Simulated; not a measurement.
# Simulated STM of 1 layer of BaO on Fe(100), part 2 of 2

Wanted: filled- and empty-state images of 1 layer of BaO on Fe(100).

Plane-wave DFT, PBE-D3(BJ), built-in PAW (the session's first sound run).

So far. Step 2 (Relaxing the slab): The work function of the upper face is 2.29 eV.

## 3. Images and spectra (continued)

Density over a1 and a2. Constant height 4.5 Å over the top atom, sample bias +1.2 V.

Ten even steps from '_' (2.22 × 1e-3 e/Å³) to '@' (2.51 × 1e-3 e/Å³):
```
@@@@@@@@%%%%##****++++============++++****##%%%%@@@@@@
@@@@@@%%%%####**++++================++++**####%%%%@@@@
@@@@%%%%%%##****++++====--------====++++****##%%%%%%@@
%%%%%%%%####**++++====------------====++++**####%%%%%%
%%%%######**++++====----::::::::----====++++**######%%
######****++++====----::::::::::::----====++++****####
********++++====--::::::........::::::--====++++******
****++++++====--::::................::::--====++++++**
++++++++====--::::......________......::::--====++++++
++++======----::......____________......::----======++
========----::::....________________....::::----======
======----::::....____________________....::::----====
======----::::....____________________....::::----====
======----::::....____________________....::::----====
======----::::....____________________....::::----====
========----::::....________________....::::----======
++++======----::......____________......::----======++
++++++++====--::::......________......::::--====++++++
****++++++====--::::................::::--====++++++**
********++++====--::::::........::::::--====++++******
######****++++====----::::::::::::----====++++****####
%%%%######**++++====----::::::::----====++++**######%%
%%%%%%%%####**++++====------------====++++**####%%%%%%
@@@@%%%%%%##****++++====--------====++++****##%%%%%%@@
@@@@@@%%%%####**++++================++++**####%%%%@@@@
@@@@@@@@%%%%##****++++============++++****##%%%%@@@@@@
@@@@@@@@%%%%##****++++============++++****##%%%%@@@@@@
```
Columns: a1 from 0 to 0.963; rows upwards: a2 from 0 to 0.963.

Local density of states 4 A over the top atom against energy, zero at the Fermi level; values in e/(Å³ eV):

```tsv
energy (eV)	mean over the cell	over O (atom 9)	over Ba (atom 10)
-1.90	1.4e-5	9.7e-6	2.2e-5
-1.70	2.2e-5	1.8e-5	2.8e-5
-1.50	3.8e-5	2.9e-5	5.0e-5
-1.30	9.9e-5	7.9e-5	1.3e-4
-1.10	6.3e-5	5.8e-5	7.0e-5
-0.90	4.5e-5	4.2e-5	4.9e-5
-0.70	1.0e-4	9.9e-5	1.1e-4
-0.50	8.7e-5	8.0e-5	9.4e-5
-0.30	0.00123	0.00115	0.00131
-0.10	0.00234	0.00214	0.00256
-0.03	0.00260	0.00235	0.00288
0.03	0.00102	9.0e-4	0.00115
0.10	0.00205	0.00182	0.00232
0.30	0.00221	0.00187	0.00261
0.50	0.00284	0.00267	0.00303
0.70	0.00409	0.00386	0.00434
0.90	0.00497	0.00455	0.00538
1.10	0.00406	0.00363	0.00453
1.30	0.00353	0.00324	0.00380
1.50	0.00847	0.00827	0.00851
1.70	0.00620	0.00641	0.00569
1.90	0.00644	0.00678	0.00572
```

The spin polarisation of the vacuum states at 4 A by energy, zero at the Fermi level:

```tsv
energy (eV)	mean over the cell	over O (atom 9)	over Ba (atom 10)
-1.90	0.891	0.851	0.929
-1.70	0.888	0.891	0.920
-1.50	0.922	0.930	0.947
-1.30	0.980	0.982	0.985
-1.10	0.911	0.907	0.930
-0.90	0.843	0.873	0.845
-0.70	0.895	0.929	0.875
-0.50	0.701	0.746	0.680
-0.30	-0.200	-0.177	-0.215
-0.10	-0.568	-0.551	-0.578
-0.03	-0.650	-0.638	-0.656
0.03	-0.998	-1.000	-1
0.10	-0.621	-0.601	-0.637
0.30	-0.0792	0.0190	-0.163
0.50	0.339	0.342	0.338
0.70	0.418	0.406	0.440
0.90	0.0457	0.0838	0.0205
1.10	0.122	0.129	0.127
1.30	0.197	0.142	0.252
1.50	-0.246	-0.263	-0.228
1.70	0.0165	0.0284	-0.00759
1.90	-0.174	-0.124	-0.255
```

States from 0 to 0.4 eV. The planar mean of the window's density by height over the top atom:

```tsv
height over the top atom (Å)	planar mean of the window's density (e/Å³)
1.50	0.00630
1.75	0.00606
2.00	0.00549
2.25	0.00477
2.50	0.00402
2.75	0.00330
3.00	0.00263
3.25	0.00204
3.50	0.00155
3.75	0.00116
4.00	8.5e-4
4.25	6.2e-4
4.50	4.5e-4
4.75	3.2e-4
5.00	2.3e-4
5.25	1.6e-4
5.50	1.1e-4
5.75	8.0e-5
6.00	5.5e-5
6.25	3.8e-5
6.50	2.6e-5
6.75	1.8e-5
```

Projected DOS per atom over height of the atomic layer and energy from the Fermi level. Layers: Fe2 Fe2 Fe2 Fe Fe BaO from below.

Values in states/eV, 22 rows by 6 columns, each cell a mean:
```
0.23 0.24 0.26 0.28 0.29 0.15
0.21 0.23 0.25 0.23 0.20 0.11
0.20 0.32 0.25 0.25 0.24 0.08
0.35 0.68 0.60 0.62 0.44 0.20
0.88 1.77 1.68 1.01 0.82 0.21
0.95 1.33 1.50 1.47 1.08 0.26
2.16 1.41 1.16 1.35 1.35 0.21
1.03 0.93 0.80 1.14 1.75 0.26
1.23 0.55 0.78 0.85 1.70 0.29
1.97 0.63 0.75 0.87 0.96 0.23
0.90 1.45 1.47 1.51 0.92 0.12
1.20 2.01 1.97 2.26 1.35 0.10
1.79 3.07 2.64 3.16 1.36 0.16
2.49 2.40 2.31 2.52 1.88 0.25
1.55 1.19 1.23 1.11 1.66 0.24
2.26 1.28 1.54 2.18 2.11 0.23
2.54 1.37 1.45 1.65 1.91 0.21
1.46 1.22 1.56 1.05 1.03 0.82
1.40 1.23 1.27 1.12 1.25 0.90
1.01 1.06 1.03 0.93 1.57 1.43
0.96 0.98 0.80 0.59 1.37 1.35
0.40 0.63 0.63 0.37 0.85 0.72
```
Columns: height of the atomic layer (Å) from 8.5 to 15.3 (not evenly spaced); rows upwards: energy from the Fermi level (eV) from -4.97 to 3.92.

Site moment by atom:

```tsv
atom	site moment (μB)
Fe1	2.90
Fe2	2.90
Fe3	2.36
Fe4	2.36
Fe5	2.40
Fe6	2.40
Fe7	2.29
Fe8	2.71
O9	0.10
Ba10	0.03
```

Spin density in the ca plane at fractional y = 0.000, with atoms of Fe and Ba within 0.2 Å of it.

Ten even steps from '0' (0.0 e/Å³) to '9' (5.6 e/Å³), each cell a mean:
```
00000000014410000252000000000000000000000000
00000000000000000000000000000000000000000000
00000000000000000000000000000000000000000000
00000022000000120000000000000000000000000000
00000179300001682000000000000000000000000000
00000146200001441000000000000000000000000000
00000000000000000000000000000000000000000000
00000000000000000000000000000000000000000000
00000000001200000021000000000000000000000000
00000000016720000384100000000000000000000000
```
Columns run along c (16.0 Å, from fractional 0.26 to 0.93 of the cell), rows up along a (3.9 Å). Atoms in or near the plane, at fractional coordinates: Fe at (0.36, 0.50), Fe at (0.42, 0.00), Fe at (0.48, 0.50), Fe at (0.53, 0.00), Ba at (0.65, 0.00).

Band density in the ca plane at fractional y = 0.000, with atoms of Fe and Ba within 0.2 Å of it.

Values in units of 1e-2 Å⁻³, 6 rows by 16 columns, each cell a mean:
```
0.1 0.1 1.8 0.9 0.1 3.1 0.6 0.1 0.1 0.1 0.1 0.0 0.0 0.0 0.0 0.0
0.3 0.9 0.3 0.1 0.3 0.3 0.2 0.1 0.0 0.1 0.1 0.0 0.0 0.0 0.0 0.0
0.6 7.8 0.3 0.2 2.3 0.1 0.0 0.0 0.0 0.0 0.1 0.0 0.0 0.0 0.0 0.0
0.5 5.1 0.3 0.2 1.5 0.1 0.1 0.0 0.0 0.0 0.1 0.0 0.0 0.0 0.0 0.0
0.2 0.4 0.4 0.2 0.2 0.7 0.2 0.1 0.1 0.1 0.1 0.0 0.0 0.0 0.0 0.0
0.1 0.1 2.8 1.4 0.1 4.7 0.8 0.1 0.0 0.1 0.1 0.0 0.0 0.0 0.0 0.0
```
Columns run along c (16.0 Å, from fractional 0.30 to 0.97 of the cell), rows up along a (3.9 Å). Atoms in or near the plane, at fractional coordinates: Fe at (0.36, 0.50), Fe at (0.42, 0.00), Fe at (0.48, 0.50), Fe at (0.53, 0.00), Ba at (0.65, 0.00).

Band density in the ca plane at fractional y = 0.000, with atoms of Fe and Ba within 0.2 Å of it.

Ten steps, logarithmic in the rise over the least value, from '0' (0.00 × 1e-1 Å⁻³) to '9' (8.96 × 1e-1 Å⁻³), each cell a mean:
```
00001111268862003797421100000111000000000000
00001111245531012455321100000011000000000000
00011233222112332222211000000000000000000000
00012466521014775211100000000000000000000000
00012489620015996100000000000000000000000000
00012478620015886210000000000000000000000000
00012344321113554211110000000000000000000000
00011122233221112343211000000010000000000000
00001111257752002676421100000111000000000000
00001111169961013798422100000111000000000000
```
Columns run along c (16.0 Å, from fractional 0.26 to 0.93 of the cell), rows up along a (3.9 Å). Atoms in or near the plane, at fractional coordinates: Fe at (0.36, 0.50), Fe at (0.42, 0.00), Fe at (0.48, 0.50), Fe at (0.53, 0.00), Ba at (0.65, 0.00).

By hand: a state at energy E under a flat barrier decays with κ = 0.512 √(barrier in eV) Å⁻¹. For the window at +0.05 V the mean barrier is 2.29 − (+0.03) = 2.26 eV, so κ = 0.77 Å⁻¹ for states at the zone centre; the fit gives 0.61 Å⁻¹. It is smaller, as where the barrier has not reached its full height so near the surface.

Over the biases and setpoints the corrugation runs from 0.077 to 0.76 Å.

## 4. Varying the input

A run with a changed input: it repeats the earlier run that gave the images with kpoints.mp_grid.grid from [16, 16, 1] to [4, 4, 1]; its output block differs too.

input.yaml reads:

```yaml
crystal:
  lattice:
    - [3.91737157, 0.0, 0.0]
    - [0.0, 3.91737157, 0.0]
    - [0.0, 0.0, 23.905]
  atoms:
    - { symbol: Fe, position: [0.0, 0.5, 0.3555741477], spin: 2.5 }
    - { symbol: Fe, position: [0.5, 0.0, 0.3555741477], spin: 2.5 }
    - { symbol: Fe, position: [0.0, 0.0, 0.4156034302], spin: 2.5 }
    - { symbol: Fe, position: [0.5, 0.5, 0.4156034302], spin: 2.5 }
    - { symbol: Fe, position: [0.0, 0.5, 0.4779584682], spin: 2.5 }
    - { symbol: Fe, position: [0.5, 0.0, 0.4779584682], spin: 2.5 }
    - { symbol: Fe, position: [0.0, 0.0, 0.531118397], spin: 2.5 }
    - { symbol: Fe, position: [0.5, 0.5, 0.5525439685], spin: 2.5 }
    - { symbol: O, position: [0.5, 0.5, 0.6317400248] }
    - { symbol: Ba, position: [0.0, 0.0, 0.6458156368] }
magnetization:
  spin_polarized: true
kpoints:
  mp_grid: { grid: [4, 4, 1] }
hamiltonian:
  xc: pbe
  dispersion: d3bj
scf:
  occupations: { method: fermi_dirac, width: 0.05 }
  convergence: { dr2_threshold: 1.0e-09 }
  n_extra_bands: 22
efield:
  axis: 3
  dipole_correction: true
  ramp_position: 0.97
  ramp_width: 0.06
output:
  band_densities: [{ e_range: [-0.4, 0] }, { e_range: [0, 0.4] }]
  write_potential: true
  write_density: true
  volumetric_format: npy
```

On the command line:

```console
$ dft run input.yaml --threads 4 --pin off --max-ram 6144MiB --backend cpu --events-out ev --progress --plain --runs-dir out
```

The job ended after 22 s (4 threads of Intel Xeon Platinum 8488C (Sapphire Rapids), shared host; peak memory 1.2 GiB).

```tsv
quantity	this run	earlier run	difference
work function, upper face (eV)	2.236	2.289	-0.053
work function, lower face (eV)	3.840	3.968	-0.13
dipole along the normal (e·Å)	0.1360	0.1424	-0.0064
total moment (μB)	20.39	21.04	-0.65
decay constant at -0.4 V (Å⁻¹)	0.6082	0.5968	0.011
corrugation at -0.4 V, setpoint from 3 Å (Å)	0.6002	0.4422	0.16
corrugation at -0.4 V, setpoint from 3 Å, polarised tip (Å)	0.6026	0.3742	0.23
decay constant at +0.4 V (Å⁻¹)	0.5852	0.6150	-0.030
corrugation at +0.4 V, setpoint from 3 Å (Å)	0.6351	0.7645	-0.13
```

What moves beyond 0.01 in its unit (for the dipole 0.5 % and 5e-5 e·Å, for corrugations under 0.1 Å a tenth of their size): total moment (-0.646 μB), corrugation at -0.4 V, setpoint from 3 Å, polarised tip (+0.228 Å), corrugation at -0.4 V, setpoint from 3 Å (+0.158 Å), corrugation at +0.4 V, setpoint from 3 Å (-0.129 Å) and work function, lower face (-0.128 eV), among others.

The change shows in the results, which are not taken further.

## 5. Outcome

```json
{
  "work function": "2.29 eV",
  "filled states, sample bias -0.05 V, setpoint the mean density at 3 Å": "corrugation 0.56 Å, highest over Ba",
  "filled states, sample bias -0.05 V, setpoint the mean density at 4.5 Å": "corrugation 0.10 Å, highest over Ba",
  "filled states, sample bias -0.4 V, setpoint the mean density at 3 Å": "corrugation 0.44 Å, highest over Ba",
  "filled states, sample bias -0.4 V, setpoint the mean density at 4.5 Å": "corrugation 0.079 Å, highest over Ba",
  "filled states, sample bias -1.2 V, setpoint the mean density at 3 Å": "corrugation 0.41 Å, highest over Ba",
  "filled states, sample bias -1.2 V, setpoint the mean density at 4.5 Å": "corrugation 0.077 Å, highest over Ba",
  "empty states, sample bias +0.05 V, setpoint the mean density at 3 Å": "corrugation 0.74 Å, highest over Ba",
  "empty states, sample bias +0.05 V, setpoint the mean density at 4.5 Å": "corrugation 0.12 Å, highest over Ba",
  "empty states, sample bias +0.4 V, setpoint the mean density at 3 Å": "corrugation 0.76 Å, highest over Ba",
  "empty states, sample bias +0.4 V, setpoint the mean density at 4.5 Å": "corrugation 0.15 Å, highest over Ba",
  "empty states, sample bias +1.2 V, setpoint the mean density at 3 Å": "corrugation 0.75 Å, highest over Ba",
  "empty states, sample bias +1.2 V, setpoint the mean density at 4.5 Å": "corrugation 0.11 Å, highest over Ba"
}
```

In words: The bright spots lie over Ba in the filled states and over Ba in the empty states, with corrugations from 0.077 to 0.76 Å. Between 3 and 5 Å the density falls as exp(−2κz) with κ from 0.51 to 0.62 Å⁻¹, so the current drops by a factor of 2.8 to 3.4 per ångström. A spin-polarised tip changes the corrugation; over all biases run the largest change is from 0.76 to 0.63 Å. Windows of 0.1 eV or less hold few states of the mesh, so their images are sensitive to sampling. The Tersoff-Hamann model takes an s-wave tip and leaves out forces between tip and sample. The metal is strained in the plane to fit the layer, and one registry was run. The magnetic order is the one reached from the typed start; other orders were not compared. Spin-orbit coupling is left out, which matters for the bands of elements this heavy. In 2 runs of the series (relax and image) the program warns that electrons reach the sawtooth's ramp, which makes dipole and work function less sure.

[Logs are printed without paths, hosts, clocks, repeated set-up lines and the standing remarks that a program may print on its own settings, such as how far it seeks lower states.]

[Hosts, paths, dates, database ids (printed as entryN), source tags and the programs' standing remarks are cut or masked in the printed files.]
